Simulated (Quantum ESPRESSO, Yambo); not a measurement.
# GeH (chair-type functionalised monolayer): G0W0 with Yambo, start to end, part 2 of 3

Wanted: ground state, empty states, screening and self-energy for GeH (chair-type functionalised monolayer).

Quantum ESPRESSO 7.5 and Yambo 5.3.0; PBE and many-body steps on it, plane waves. Known limits of the many-body steps: not at the basis limit; no spin-orbit coupling.

So far. Step 2 (Ground state): The gap is direct, at Γ. Step 3 (Bands along the symmetry lines): The gap is 1.008 eV, as in the run before at this level.

### Step 4. Empty states on the mesh, 6×6×1 mesh, 137 bands

Level of this step: DFT, PBE, plane waves, norm-conserving pseudopotentials (Quantum ESPRESSO).

The sums over transitions need many empty states on a uniform mesh; this step solves for them.

File pw.in:

```
&control
  calculation = 'nscf'
  prefix = 'x'
  outdir = 'o'
  pseudo_dir = 'pseudo'
/
&system
  ibrav = 0
  nat = 4
  ntyp = 2
  ecutwfc = 116.0
  nbnd = 137
  force_symmorphic = .true.
/
&electrons
  conv_thr = 1e-9
  electron_maxstep = 80
  diago_full_acc = .true.
  diago_thr_init = 5e-6
/
ATOMIC_SPECIES
  Ge 72.63 Ge.upf
  H 1.008 H.upf
CELL_PARAMETERS angstrom
  4.0713161143 -0.0000000001 0.0000000000
  -2.0356580571 3.5258631818 0.0000000000
  0.0000000000 0.0000000000 17.0000000000
ATOMIC_POSITIONS crystal
  Ge 0.3333333333 0.6666666667 0.5216208594
  Ge 0.6666666667 0.3333333333 0.4783791406
  H 0.3333333333 0.6666666667 0.6128782316
  H 0.6666666667 0.3333333333 0.3871217684
K_POINTS automatic
  6 6 1 0 0 0
```

Started as:

```bash
$ OMP_NUM_THREADS=1 mpirun -n 4 pw.x -nk 4 -in pw.in > pw.out
```

Log:

```text
[banner, memory and clock lines left out]
Program PWSCF v.7.5 starts

     Atomic positions and unit cell read from directory:
     o/x.save/

     Message from routine setup:
     using ibrav=0 with symmetry is DISCOURAGED, use correct ibrav instead

     G-vector sticks info

     bravais-lattice index     =            0
     lattice parameter (alat)  =       7.6937  a.u.
     unit-cell volume          =    1646.8187 (a.u.)^3
     number of atoms/cell      =            4
     number of atomic types    =            2
     number of electrons       =        46.00
     number of Kohn-Sham states=          137
     kinetic-energy cutoff     =     116.0000  Ry
     charge density cutoff     =     464.0000  Ry
     Exchange-correlation= PBE
                           (   1   4   3   4   0   0   0)

     celldm(1)=   7.693672  celldm(2)=   0.000000  celldm(3)=   0.000000
     celldm(4)=   0.000000  celldm(5)=   0.000000  celldm(6)=   0.000000

     crystal axes: (cart. coord. in units of alat)
               a(1) = (   1.000000  -0.000000   0.000000 )
               a(2) = (  -0.500000   0.866025   0.000000 )
               a(3) = (   0.000000   0.000000   4.175554 )

     reciprocal axes: (cart. coord. in units 2 pi/alat)
               b(1) = (  1.000000  0.577350 -0.000000 )
               b(2) = (  0.000000  1.154701 -0.000000 )
               b(3) = ( -0.000000 -0.000000  0.239489 )
     Pseudo is Norm-conserving + core correction, Zval = 22.0
     Generated using ONCVPSP code by D. R. Hamann
     Using radial grid of 1560 points,  6 beta functions with:
     Pseudo is Norm-conserving, Zval =  1.0
     Generated using ONCVPSP code by D. R. Hamann
     Using radial grid of 1166 points,  3 beta functions with:
     Ge               22.00    72.63000     Ge( 1.00)
     H                 1.00     1.00800     H ( 1.00)

     12 Sym. Ops., with inversion, found

   Cartesian axes

     site n.     atom                  positions (alat units)
         1        Ge     tau(   1) = (  -0.0000000   0.5773503   2.1780560  )
         2        Ge     tau(   2) = (   0.5000000   0.2886751   1.9974979  )
         3        H      tau(   3) = (  -0.0000000   0.5773503   2.5591061  )
         4        H      tau(   4) = (   0.5000000   0.2886751   1.6164478  )

     number of k points=     7
                       cart. coord. in units 2pi/alat
        k(    1) = (   0.0000000   0.0000000   0.0000000), wk =   0.0555556
        k(    2) = (   0.0000000   0.1924501   0.0000000), wk =   0.3333333
        k(    3) = (   0.0000000   0.3849002   0.0000000), wk =   0.3333333
        k(    4) = (  -0.0000000  -0.5773503   0.0000000), wk =   0.1666667
        k(    5) = (   0.1666667   0.2886751   0.0000000), wk =   0.3333333
        k(    6) = (   0.1666667   0.4811252   0.0000000), wk =   0.6666667
        k(    7) = (   0.3333333   0.5773503   0.0000000), wk =   0.1111111

     Dense  grid:   278087 G-vectors     FFT dimensions: (  54,  54, 225)

     The potential is recalculated from file :
     o/x.save/charge-density

     Starting wfcs are   28 randomized atomic wfcs +  109 random wfcs

     Band Structure Calculation

     End of band structure calculation

          k = 0.0000 0.0000 0.0000 ( 34725 PWs)   bands (ev):

  -165.0931-165.0915-112.2405-112.2405-112.2317-112.2317-112.1939-112.1934
   -26.0882 -26.0882 -26.0225 -26.0225 -25.9955 -25.9475 -25.8576 -25.8576
   -25.8409 -25.8409 -13.1264  -8.2701  -4.5263  -2.0913  -2.0913  -1.0835
     1.7722   2.0444   2.0444   2.2581   3.2616   3.5800   5.2207   5.3775
[...]
[... 6 further rows ...]
[...]
36.8503

          k = 0.0000 0.1925 0.0000 ( 34741 PWs)   bands (ev):

  -165.0930-165.0916-112.2406-112.2401-112.2322-112.2316-112.1938-112.1934
[...]
[... 6 further rows ...]
[...]
34.9702

          k = 0.0000 0.3849 0.0000 ( 34745 PWs)   bands (ev):

  -165.0928-165.0918-112.2409-112.2390-112.2334-112.2313-112.1937-112.1934
[...]
20.2596  20.3841  20.7849  21.0222  21.2818  21.4022  21.4307  21.9081
     [... 6 further rows ...]
    33.0644  33.2349  33.3223  33.6353  33.6678  33.7355  33.8782  33.9240
    34.1381

          k =-0.0000-0.5774 0.0000 ( 34740 PWs)   bands (ev):

     [... further k-points ...]

     highest occupied, lowest unoccupied level (ev):    -2.0913   -1.0835

     XML data file, pseudopotentials, collected wavefunctions
```

The job ended after 1.7 min (4 MPI ranks of Arm Neoverse V1, shared host; peak memory 2.1 GiB).

Numbers from this step:

```
gap                                                           : 1.008 eV
k of the valence top                                          : 0, 0, 0
k of the conduction bottom                                    : 0, 0, 0
least direct gap                                              : 1.008 eV
k points computed                                             : 7
lowest point of the top converged band, above the valence top : 35.09 eV
```

On this mesh the gap is 1.008 eV.

### Step 5. Conversion and set-up

This step: Yambo 5.3.0; conversion and set-up on PBE, plane waves, norm-conserving pseudopotentials.

The states are converted to the many-body program's format and the q mesh is built.

Started as:

```bash
$ (cd o/x.save; p2y > p2y.log; mv SAVE ../..); yambo > setup.log
```

Log:

```text
 Yambo, version 5.3.0

 [02] CORE Variables Setup
 =========================

  [02.01] Unit cells
  ==================

  Cell kind             :  HCP
  Atoms in the cell     :  Ge  H
  number of Ge atoms    :  2
  number of H  atoms    :  2

  List of atomic masses
  Mass of Ge    :  72.63000
  Mass of H     :  1.008000

  List of atomic coordinates    : [cc]
  Ge1       : -0.32169E-09   4.4419       16.757      order 1
  Ge2       :   3.84684   2.22097  15.36809  order 2
  H1       : -0.32169E-09   4.4419       19.689      order 3
  H2       :   3.84684   2.22097  12.43642  order 4

  Alat factors          :   7.69367   6.66292  32.12534 [a.u.]
  Direct lattice volume :   1646.82    [a.u.]
  Direct lattice vectors:  A[ 1 ]  A[ 2 ]  A[ 3 ]
   A[ 1 ]:   1.0000     -0.28362E-10   0.0000      [iru]
    7.6937     -0.18897E-09   0.0000      [cc]
   A[ 2 ]: -0.500000  1.000000  0.000000  [iru]
  -3.846836  6.662916  0.000000  [cc]
   A[ 3 ]:  0.000000  0.000000  1.000000  [iru]
    0.00000   0.00000  32.12534  [cc]

  Recip. lattice volume :  0.150624 [a.u.]
  Recip. lattice vectors:  B[ 1 ]  B[ 2 ]  B[ 3 ]
   B[ 1 ]:  1.000000  0.500000  0.000000  [iku]
   0.816669  0.471504 -0.000000  [cc]
   B[ 2 ]:  0.28362E-10   1.0000       0.0000      [iku]
   0.23162E-10  0.94301      -0.0000      [cc]
   B[ 3 ]:  0.000000  0.000000  1.000000  [iku]
  -0.000000 -0.000000  0.195583  [cc]

  [02.02] Symmetries
  ==================

  Inversion symmetry    : yes
  Spatial inversion     : yes
  Inversion index       :   7
  K-space Time-reversal : no
  Magnetic symmetries   : no
  Group table correct   : yes
  Symmetries units      :  [cc]

   [S  1]:   1.0000     -0.17844E-26   0.0000     -0.98003E-17   1.0000       0.0000       0.0000       0.0000       1.0000
   [S  2]:   1.0000     -0.49124E-10   0.0000     -0.28362E-10  -1.0000       0.0000       0.0000       0.0000      -1.0000
   [S  3]: -0.500000  0.866025  0.000000 -0.866025 -0.500000  0.000000  0.000000  0.000000  1.000000
[...]
[S 11]:  0.500000  0.866025  0.000000  0.866025 -0.500000  0.000000  0.000000  0.000000  1.000000
   [S 12]:  0.500000 -0.866025  0.000000 -0.866025 -0.500000  0.000000  0.000000  0.000000  1.000000

  [02.03] Reciprocal space
  ========================

  nG shells         :  11716
  nG charge         :  278087
  nG WFs            :   39839
  nC WFs            :   34773
  G-vecs. in first 80 shells:  [ Number ]
     1    3    5    7    9   15   27   29   41
    53   55   67   79   81   93   95  101  113
   125  137  149  151  163  175  181  193  205
[...]
787   811   823   835   837   849   861   885
  ...
  Shell energy in first 80 shells:  [ mHa ]
[...]
3648.20      3677.00      3691.17      3748.78      3800.98      4001.69      4020.82      4049.62      4078.20
[...]
K/Q-points units:
  rlu = crystal or reduced units; cc = cartesian coordinates; iku = interal k-units

  K [1]          [rlu]:  0.000000  0.000000  0.000000
         WF components:   34725
  K [2]          [rlu]: -0.27404E-27  0.16667       0.0000
         WF components:   34741
  K [3]          [rlu]:  0.26831E-26  0.33333       0.0000
         WF components:   34745
  K [4]          [rlu]: -0.24900E-26 -0.50000       0.0000
         WF components:   34740
  K [5]          [rlu]:  0.166667  0.166667  0.000000
         WF components:   34759
  K [6]          [rlu]:  0.166667  0.333333  0.000000
         WF components:   34750
  K [7]          [rlu]:  0.333333  0.333333  0.000000
         WF components:   34773

  [02.05] Energies & Occupations
  ==============================

  [X] === General ===
  [X] Electronic Temperature                        :  0.000000  0.000000 [eV K]
  [X] Bosonic    Temperature                        :  0.000000  0.000000 [eV K]
  [X] Finite Temperature mode                       : no
  [X] El. density                                   :  0.18850E+24 [cm-3]
  [X] Fermi Level                                   : -2.091276 [eV]

  [X] === Gaps and Widths ===
  [X] Conduction Band Min                           :  1.007750 [eV]
  [X] Valence Band Max                              :  0.000000 [eV]
  [X] Filled Bands                                  :  23
  [X] Empty Bands                                   :   24  137
  [X] Direct Gap                                    :  1.007750 [eV]
  [X] Direct Gap localized at k                     :  1
  [X] Indirect Gap                                  :  1.007750 [eV]
  [X] Indirect Gap between kpts                     :  1  1
  [X] Last valence band width                       :  3.002820 [eV]
  [X] 1st conduction band width                     :  3.376807 [eV]

  E @ K [1]:  [eV]
  -163.0018 -163.0002 -110.1492 -110.1492 -110.1404 -110.1404 -110.1026 -110.1021
[...]
occ @ K [1]
[...]
E @ K [2]:  [eV]
[...]
occ @ K [2]
[...]
E @ K [3]:  [eV]
[...]
occ @ K [3]
[...]
E @ K [4]:  [eV]
[...]
occ @ K [4]
[...]
E @ K [5]:  [eV]
[...]
occ @ K [5]
[...]
E @ K [6]:  [eV]
[...]
occ @ K [6]
[...]
E @ K [7]:  [eV]
[...]
occ @ K [7]
[...]
0.000000  0.000000  0.000000  0.000000  0.000000  0.000000  0.000000  0.000000
   0.000000  0.000000  0.000000  0.000000  0.000000  0.000000  0.000000  0.000000

 [03] Transferred momenta grid and indexing
 ==========================================

 IBZ Q-points                                      :   7
 BZ  Q-points                                      :   36

 K/Q-points units:
 rlu = crystal or reduced units; cc = cartesian coordinates; iku = interal k-units

 Q [1]          [rlu]:  0.000000  0.000000  0.000000
 Q [2]          [rlu]: -0.18861E-17  0.16667       0.0000
 Q [3]          [rlu]: -0.37721E-17  0.33333       0.0000
 Q [4]          [rlu]:  0.56582E-17 -0.50000       0.0000
 Q [5]          [rlu]:  0.166667  0.166667  0.000000
 Q [6]          [rlu]:  0.166667  0.333333  0.000000
 Q [7]          [rlu]:  0.333333  0.333333  0.000000

  [03.01] X indexes
  =================

   [03.01.01] Sigma indexes
   ========================

 [06] Game Over & Game summary
```

(Continued in part 3 of 3.)

[Paths, hosts, dates, memory and timing lines, banners, echoed tables and standing remarks are left out of the program output.]

[Logs are printed without paths, hosts, clocks, repeated set-up lines and the standing remarks that a program may print on its own settings, such as how far it seeks lower states.]

[Runs of the session that timed out or met a known fault of the program may be left out.]

[Hosts, paths, dates, database ids (printed as entryN), source tags and the programs' standing remarks are cut or masked in the printed files.]
